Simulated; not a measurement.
# From PBE to G0W0: GeSe (puckered layers in the stacking of the orthorhombic crystal)

Aim: the quasiparticle gap of GeSe (puckered layers in the stacking of the orthorhombic crystal), starting from PBE.

Calculated with an electronic-structure code; PBE, then G0W0 on it, plane waves, PAW.

Report form: the programs' logs are mostly left out.

## Step 1: Starting point

The cell holds 8 atoms: 4 Ge and 4 Se. Its edges and angles: a = 4.390 Å, b = 3.830 Å, c = 43.600 Å, α = 90.0°, β = 90.0°, γ = 90.0°. Regions: layer 1, 4 atoms (2 Ge and 2 Se); layer 2, 4 atoms (2 Ge and 2 Se). Vacuum lies along c.

The start is a generated structure, not a measured one. At the settings of the band run the largest force is still 0.05 eV/Å. The default PAW set here is soft_2. Its files were made with PBE. The Coulomb interaction is cut off across the vacuum.

## Step 2: Relaxation

The structure is relaxed first.

This step: DFT, PBE-D3(BJ), plane waves, PAW.

Input file input.yaml:

```yaml
crystal:
  lattice:
    - [4.39, 0.0, 0.0]
    - [0.0, 3.83, 0.0]
    - [0.0, 0.0, 43.6]
  atoms:
    - { symbol: Ge, position: [0.11, 0.25, 0.4058584862] }
    - { symbol: Ge, position: [0.61, 0.75, 0.4699442661] }
    - { symbol: Se, position: [0.498, 0.75, 0.4123167431] }
    - { symbol: Se, position: [0.998, 0.25, 0.4634860092] }
    - { symbol: Ge, position: [0.89, 0.75, 0.5941415138] }
    - { symbol: Ge, position: [0.39, 0.25, 0.5300557339] }
    - { symbol: Se, position: [0.502, 0.25, 0.5876832569] }
    - { symbol: Se, position: [0.002, 0.75, 0.5365139908] }
  periodic: [true, true, false]
kpoints:
  mp_grid: { grid: [6, 6, 1] }
hamiltonian:
  xc: pbe
  dispersion: d3bj
scf:
  occupations: { method: fermi_dirac, width: 0.02 }
relax:
  f_tol: 0.01
  max_steps: 100
  cell: {}
```

On the command line:

```
$ dft run input.yaml --threads 3 --pin off --max-ram 92160MiB --backend cuda --events-out ev --progress --plain --runs-dir out --devices 1 --max-vram 13GiB
```

Wall time 45 s (1 × NVIDIA H100 80GB HBM3 (shared by 6 runs) with 3 threads of AMD EPYC 7R13 (Zen 3), shared host); peak memory 1.2 GiB; 99 s of CPU time.

Relaxation path:

| step | energy less that of the first step (eV) | largest force component (eV/Å) | volume (Å³) |
| --- | --- | --- | --- |
| 1 | 0.0000 | 0.2632 | 733.08 |
| 2 | -0.0154 | 0.1584 | 752.71 |
| 3 | -0.0486 | 0.0946 | 748.88 |
| 4 | -0.0533 | 0.0763 | 747.02 |
| 5 | -0.0648 | 0.0519 | 739.39 |
| 6 | -0.0598 | 0.0907 | 746.95 |
| 7 | -0.0672 | 0.0112 | 740.77 |
| 8 | -0.0672 | 0.0043 | 740.69 |
| 9* | -0.0675 | 0.0043 | 740.69 |

Relaxation steps marked * repeat the geometry before them on a plane-wave basis chosen anew for their cell, so energy and pressure can jump there. Relaxation step 6 was tried and not accepted.

Forces are held to the 4 operations that the run works with; a distortion that breaks them can't arise in this run.

| cell as run | before | after | change |
| --- | --- | --- | --- |
| a (Å) | 4.390 | 4.333 | -1.3 % |
| b (Å) | 3.830 | 3.921 | +2.4 % |

The atoms that moved most (Å, along periodic axes as changes of fractional coordinates times the final cell, across vacuum about the mean position):

| atom | dx | dy | dz | length |
| --- | --- | --- | --- | --- |
| Se7 | -0.017 | 0.000 | 0.160 | 0.161 |
| Se3 | 0.017 | 0.000 | -0.160 | 0.161 |
| Ge6 | 0.035 | 0.000 | 0.139 | 0.144 |
| Ge2 | -0.035 | 0.000 | -0.139 | 0.144 |
| Ge5 | 0.050 | 0.000 | -0.054 | 0.073 |
| Ge1 | -0.050 | 0.000 | 0.054 | 0.073 |
| Se8 | -0.023 | 0.000 | -0.043 | 0.049 |
| Se4 | 0.023 | 0.000 | 0.043 | 0.049 |

The program's warnings for this run: band table not solved further; dispersion switch in reach; relaxed geometry near dispersion switch.

## Step 3: The PBE band structure

Levels along a band path and on the mesh show where this functional puts the band edges.

This step: DFT, PBE, plane waves, PAW.

The cell differs from the one that the last finished run ended in (c 43.600 → 39.400 Å).

Input file input.yaml:

```yaml
crystal:
  lattice:
    - [4.3328930814, 0.0, 0.0]
    - [0.0, 3.9207818414, 0.0]
    - [0.0, 0.0, 39.4]
  atoms:
    - { symbol: Ge, position: [0.0985380178, 0.25, 0.3971905829] }
    - { symbol: Ge, position: [0.6020249308, 0.75, 0.463200595] }
    - { symbol: Se, position: [0.501841554, 0.75, 0.3989013717] }
    - { symbol: Se, position: [1.0033332058, 0.25, 0.4606778579] }
    - { symbol: Ge, position: [0.9014619822, 0.75, 0.6028094171] }
    - { symbol: Ge, position: [0.3979750692, 0.25, 0.536799405] }
    - { symbol: Se, position: [0.498158446, 0.25, 0.6010986283] }
    - { symbol: Se, position: [-0.0033332058, 0.75, 0.5393221421] }
  periodic: [true, true, false]
kpoints:
  mp_grid: { grid: [4, 6, 1] }
  band_path:
    path: [[0, 0, 0], [0.5, 0, 0], [0.5, 0.5, 0], [0, 0.5, 0], [0, 0, 0]]
    npoints: 10
hamiltonian:
  xc: pbe
scf:
  occupations: { method: fermi_dirac, width: 0.02 }
  n_extra_bands: 6
output:
  eigenvalues: true
  forces: true
  stress: true
  write_density: true
  write_potential: true
  elf: true
  volumetric_format: npy
```

Run time: 14 s. Hardware: 1 × NVIDIA H100 80GB HBM3 (shared by 6 runs) with 3 threads; peak memory 1.3 GiB.

Numbers from this step:

```yaml
filled_bands: 60
gap: 1.026 eV
valence_top_at: k = (0.400, 0.000, 0.000)
conduction_bottom_at: k = (0.400, 0.000, 0.000)
least_direct_gap: 1.026 eV
cell_height: 39.40 Å
thickness_between_outer_atoms: 8.101 Å
ionisation_potential_top_face: 4.548 eV
electron_affinity_top_face: 3.523 eV
```

Over mesh and path the gap is 1.026 eV, direct, at k = (0.400, 0.000, 0.000). On the 4×6×1 mesh alone the same run gives 1.488 eV, so that mesh misses an edge of PBE: 1.488 − 1.026 = +0.462 eV.

Electronic bands along the path, in eV, zero at the top of the highest nominally filled band:

| point | band 57 | band 58 | band 59 | band 60 | band 61 | band 62 | band 63 | band 64 |
| --- | --- | --- | --- | --- | --- | --- | --- | --- |
| Γ | -1.81 | -1.65 | -0.72 | -0.40 | 1.11 | 2.45 | 2.62 | 2.69 |
| halfway | -1.30 | -1.07 | -0.73 | -0.53 | 1.31 | 1.84 | 2.06 | 2.58 |
| X | -0.71 | -0.65 | -0.46 | -0.38 | 1.28 | 1.52 | 1.70 | 1.80 |
| halfway | -1.81 | -1.45 | -1.36 | -1.06 | 2.16 | 2.52 | 3.27 | 3.32 |
| S | -1.88 | -1.88 | -1.62 | -1.62 | 2.93 | 2.93 | 3.07 | 3.07 |
| halfway | -1.85 | -1.85 | -1.35 | -1.35 | 2.17 | 2.17 | 2.99 | 2.99 |
| Y | -1.27 | -1.27 | -1.03 | -1.03 | 1.30 | 1.30 | 1.45 | 1.45 |
| halfway | -1.42 | -1.10 | -0.75 | -0.74 | 1.38 | 1.64 | 2.05 | 2.52 |
| Γ | -1.81 | -1.65 | -0.72 | -0.40 | 1.11 | 2.45 | 2.62 | 2.69 |

Electrostatic potential energy in the ca plane at fractional y = 0.250, with atoms of Ge and Se within 0.2 Å of it. With pseudopotentials it is smooth inside the atoms' cores, unlike the true potential.

Values in eV, 6 rows by 16 columns, each cell a mean:
```
  0   0   0   0   0   0  -1 -10 -16  -9 -20 -14  -1  -1  -1  -1
  0   0   0   0   0   0   0  -1  -2  -2  -8  -3  -1  -3  -2  -8
  0   0   0   0   0   0   0  -1  -1  -1  -1  -1  -5 -25 -12 -18
  0   0   0   0   0   0  -1  -4  -6  -2  -2  -1 -11 -37 -22 -17
  0   0   0   0   0   0  -2 -21 -29  -6 -14  -6  -6 -25 -12  -5
  0   0   0   0   0   0  -2 -27 -35 -14 -16 -15  -2  -4  -2  -1
```
Columns run along c (16.0 Å, from fractional 0.20 to 0.60 of the cell; values clipped at the 3rd and 97th percentile), rows up along a (4.3 Å). Atoms in or near the plane, at fractional coordinates: Ge at (0.40, 0.10), Se at (0.46, 0.00), Ge at (0.54, 0.40).

Valence density in the ca plane at fractional y = 0.250, with atoms of Ge and Se within 0.2 Å of it. It is the smooth field of the valence electrons, not physical close to the nuclei.

Values in e/Å³, 6 rows by 16 columns, each cell a mean:
```
 0  0  0  0  0  0  0  0  1  0  7  1  0  0  0  0
 0  0  0  0  0  0  0  0  0  0  0  0  0  0  0  0
 0  0  0  0  0  0  0  0  0  0  0  0  0  2  0  4
 0  0  0  0  0  0  0  0  0  0  0  0  0 19  2  2
 0  0  0  0  0  0  0  1  4  0  1  0  0  2  0  0
 0  0  0  0  0  0  0  5 14  1 15  2  0  0  0  0
```
Columns run along c (16.0 Å, from fractional 0.20 to 0.60 of the cell), rows up along a (4.3 Å). Atoms in or near the plane, at fractional coordinates: Ge at (0.40, 0.10), Se at (0.46, 0.00), Ge at (0.54, 0.40).

## Step 4: The quasiparticle correction

G0W0 replaces the xc potential by a self-energy built once from the orbitals of the start. Levels are corrected in the window of bands that the input names, at points of the mesh.

This step: G0W0 on PBE, plane waves, PAW.

input.yaml, the sections that differ from step 3:

```yaml
kpoints:
  mp_grid: { grid: [6, 6, 1] }
scf:
  occupations: { method: fixed }
  convergence: { dr2_threshold: 1.0e-10 }
gw:
  n_empty_bands: 1297
  ecut_chi: 90.0
  qp_bands: [v2, c2]
  qp_kpoints: band_edges
  screening: { model: contour_deformation }
# crystal, hamiltonian: as in step 3
# output: removed
```

Run time: 6.8 min. Hardware: 1 × NVIDIA H100 80GB HBM3 (shared by 6 runs) with 3 threads; peak memory 10 GiB.

Numbers from this step:

- bands summed: 1357
- plane waves in the screening matrix: 1309
- q-points in the mesh: 36
- G0W0 gap over the corrected points: 1.708 eV
- k of the valence top: 0.3333, 0, 0
- k of the conduction bottom: 0, 0, 0
- starting gap on the mesh: 1.223 eV
- Z at the valence top: 0.7343
- Z at the conduction bottom: 0.7490
- least direct G0W0 gap over the corrected points: 1.870 eV

Over 12 of 16 irreducible mesh points the G0W0 gap is 1.708 eV, from k = (0.333, 0.000, 0.000) to k = Γ. The PBE gap of this run on the mesh is 1.223 eV. Other states bound it: the two that bound the G0W0 gap lie 1.226 eV apart in PBE, so state for state the correction is 1.708 − 1.226 = +0.482 eV, while gap against gap it is 1.708 − 1.223 = +0.485 eV. The start of this run differs from the step before in mesh (4×6×1 and 6×6×1).

Labels follow the order of the start: v1 is the top filled band, c1 the lowest empty one; levels that stay degenerate share a row, the window can cut a multiplet, doubted levels are not marked in this list, bands outside the window were not corrected, and the list may be a part of the corrected levels. Levels before and after the correction, in eV, zero at the valence-band top of each column:

|  | conduction bottom | valence top |
| --- | --- | --- |
| Kohn-Sham | 1.22 | 0.00 |
| G0W0 | 1.71 | 0.00 |

|  | level | occupation | energy (eV) |
| --- | --- | --- | --- |
| Kohn-Sham | Γ v2 | 2 | -0.599 |
| Kohn-Sham | Γ v1 | 2 | -0.281 |
| Kohn-Sham | Γ c1 | 0 | 1.226 |
| Kohn-Sham | Γ c2 | 0 | 2.563 |
| Kohn-Sham | (0.333 0 0) v2 | 2 | -0.231 |
| Kohn-Sham | (0.333 0 0) v1 | 2 | 0.000 |
| Kohn-Sham | (0.333 0 0) c1 | 0 | 1.338 |
| Kohn-Sham | (0.333 0 0) c2 | 0 | 1.608 |
| G0W0 | Γ v2 | 2 | -0.713 |
| G0W0 | Γ v1 | 2 | -0.385 |
| G0W0 | Γ c1 | 0 | 1.708 |
| G0W0 | Γ c2 | 0 | 3.091 |
| G0W0 | (0.333 0 0) v2 | 2 | -0.232 |
| G0W0 | (0.333 0 0) v1 | 2 | 0.000 |
| G0W0 | (0.333 0 0) c1 | 0 | 1.870 |
| G0W0 | (0.333 0 0) c2 | 0 | 2.147 |

The parts of the quasiparticle energy for the two states that bound the G0W0 gap, in eV on the run's own scale (QP = start + Σx + Σc − Vxc, with Σc at the quasiparticle energy):

| edge | k | band | start | Σx | Σc | Vxc | Z | QP |
| --- | --- | --- | --- | --- | --- | --- | --- | --- |
| valence top | (0.333, 0.000, 0.000) | 60 | −4.664 | −16.241 | 0.697 | −15.187 | 0.734 | −5.021 |
| conduction bottom | Γ | 61 | −3.438 | −7.521 | −3.247 | −10.893 | 0.749 | −3.313 |

## Step 5: Spin-orbit coupling in PBE

This run has two-component orbitals with spin-orbit coupling.

This step: DFT, PBE with spin-orbit coupling, plane waves, PAW.

input.yaml, the sections that differ from step 4:

```yaml
kpoints:
  mp_grid: { grid: [4, 6, 1] }
  band_path:
    path:
      - [0.0, 0.0, 0.0]
      - [0.5, 0.0, 0.0]
      - [0.5, 0.5, 0.0]
      - [0.0, 0.5, 0.0]
      - [0.4, 0.0, 0.0]
    npoints: 1
scf:
  occupations: { method: fermi_dirac, width: 0.02 }
  n_extra_bands: 12
magnetization:
  noncollinear: true
  spin_orbit: true
output:
  eigenvalues: true
  forces: true
  stress: true
  write_density: true
  write_potential: true
  elf: true
  volumetric_format: npy
# crystal, hamiltonian: as in step 4
# gw: removed
```

Wall time 17 s (1 × NVIDIA H100 80GB HBM3 (shared by 6 runs) with 3 threads); peak memory 2.1 GiB.

Numbers from this step:

```
gap                             : 1.013 eV
valence top at                  : k = (0.400, 0.000, 0.000)
conduction bottom at            : k = (0.400, 0.000, 0.000)
least direct gap                : 1.013 eV
cell height                     : 39.40 Å
thickness between outer atoms   : 8.101 Å
ionisation potential (top face) : 4.540 eV
electron affinity (top face)    : 3.527 eV
```

Over mesh and listed points the gap is 1.013 eV, direct, at k = (0.400, 0.000, 0.000). On the 4×6×1 mesh alone the same run gives 1.479 eV, so that mesh misses an edge of PBE+SOC: 1.479 − 1.013 = +0.466 eV. PBE+SOC against PBE: 1.013 − 1.026 = −0.013 eV, with the same mesh, set of files (read in its fully relativistic form for the spin-orbit run) and cutoff, and both edges at the same k points. The spin-orbit run sees mesh and listed points alone, so its gap is an upper bound: the coupling can move an edge off these points, and the change over the zone, its sign included where it is small, is not known. The program's warnings for this run: xc potential rough in thin density.

## Step 6: The runs together

Each gap is the least one over the points named; times are wall times on shared hosts, not benchmarks. A G0W0 time includes the run's own self-consistent start. Runs with listed points see these and the mesh alone, so an edge that moves elsewhere is missed. Rows marked * are further runs, not shown as steps, whose inputs differ from the G0W0 step on the same start in the columns given; solver thresholds can differ too.

| level | mesh | files, cutoff | bands summed, screening | points | gap (eV) | valence top | conduction bottom | least direct gap (eV) | time |
| --- | --- | --- | --- | --- | --- | --- | --- | --- | --- |
| PBE | 4×6×1 | soft_2 PAW, 420 eV | - | mesh and path | 1.026 | (0.400, 0.000, 0.000) | (0.400, 0.000, 0.000) | 1.026 | 14 s |
| PBE+SOC | 4×6×1 | soft_2 PAW, 420 eV | - | mesh and listed points | 1.013 | (0.400, 0.000, 0.000) | (0.400, 0.000, 0.000) | 1.013 | 17 s |
| G0W0@PBE* | 6×6×1 | soft_2 PAW, 420 eV | 597, 50 eV | 12 of 16 irreducible mesh points | 1.576 | (0.333, 0.000, 0.000) | Γ | 1.774 | 3.6 min |
| G0W0@PBE | 6×6×1 | soft_2 PAW, 420 eV | 1357, 90 eV | 12 of 16 irreducible mesh points | 1.708 | (0.333, 0.000, 0.000) | Γ | 1.870 | 6.8 min |

## Step 7: What came out

* PBE gap over mesh and path: 1.026 eV, direct, at k = (0.400, 0.000, 0.000)
* G0W0@PBE gap over 12 of 16 irreducible mesh points: 1.708 eV, from k = (0.333, 0.000, 0.000) to k = Γ
* PBE+SOC gap over mesh and listed points: 1.013 eV
* GW settings: 6×6×1 mesh, 1297 empty bands, screening to 90 eV
* known limits: finite bands, screening cutoff and k mesh; no spin-orbit coupling in G0W0

**Reading.** Over 12 of 16 irreducible mesh points the G0W0 gap is 1.708 eV, from k = (0.333, 0.000, 0.000) to k = Γ. The PBE gap of this run on the mesh is 1.223 eV. Other states bound it: the two that bound the G0W0 gap lie 1.226 eV apart in PBE, so state for state the correction is 1.708 − 1.226 = +0.482 eV, while gap against gap it is 1.708 − 1.223 = +0.485 eV. The valence state moves by −5.021 − (−4.664) = −0.357 eV and the conduction state by −3.313 − (−3.438) = +0.125 eV, on the run's own scale; with 597 bands the edge states move by −0.043 and +0.307 eV, so the split between the edges depends on the bands and cutoff. Over mesh and path, PBE puts the valence top at k = (0.400, 0.000, 0.000) and conduction bottom at k = (0.400, 0.000, 0.000), where no G0W0 correction was computed. The G0W0 gap over the whole zone is therefore not known from this run; at its settings it can only be equal to or under the 1.708 eV found, and no correction is carried over from another point. For the start itself the gap is 1.026 eV over mesh and path and 1.223 eV on the mesh of the G0W0 run, in runs that differ in mesh (4×6×1 and 6×6×1). From 597 bands and 50 eV to 1357 bands and 90 eV the gap moves by 1.708 − 1.576 = +0.132 eV; bands and screening cutoff rise together, so their parts are not told apart. Two runs can't test a law of convergence, so the limit is not known. PBE+SOC against PBE: 1.013 − 1.026 = −0.013 eV, with the same mesh, set of files (read in its fully relativistic form for the spin-orbit run) and cutoff, and both edges at the same k points. The spin-orbit run sees mesh and listed points alone, so its gap is an upper bound: the coupling can move an edge off these points, and the change over the zone, its sign included where it is small, is not known. What spin-orbit coupling does to the G0W0 levels was not computed, so no sum with the G0W0 gap is formed. For the further run with 597 bands on the 6×6×1 mesh, the program warns: eigensolver not converged. The G0W0 runs are scalar-relativistic. No pair of G0W0 runs that differ in the mesh alone is shown (6×6×1 is a supercell whose nearest images lie 24 Å apart), so the error from the mesh is not known here. G0W0 is shown with one set of atomic data (soft_2 PAW), so the error from the files is not known here.

[Paths, hosts, dates, memory and timing lines, banners, echoed tables and standing remarks are left out of the program output.]

[Logs are printed without paths, hosts, clocks, repeated set-up lines and the standing remarks that a program may print on its own settings, such as how far it seeks lower states.]

[Runs of the session that timed out or met a known fault of the program may be left out.]

[Cells called generated may have been cut or substituted from an entry of the Crystallography Open Database or the Materials Project.]

[Hosts, paths, dates, database ids (printed as entryN), source tags and the programs' standing remarks are cut or masked in the printed files.]
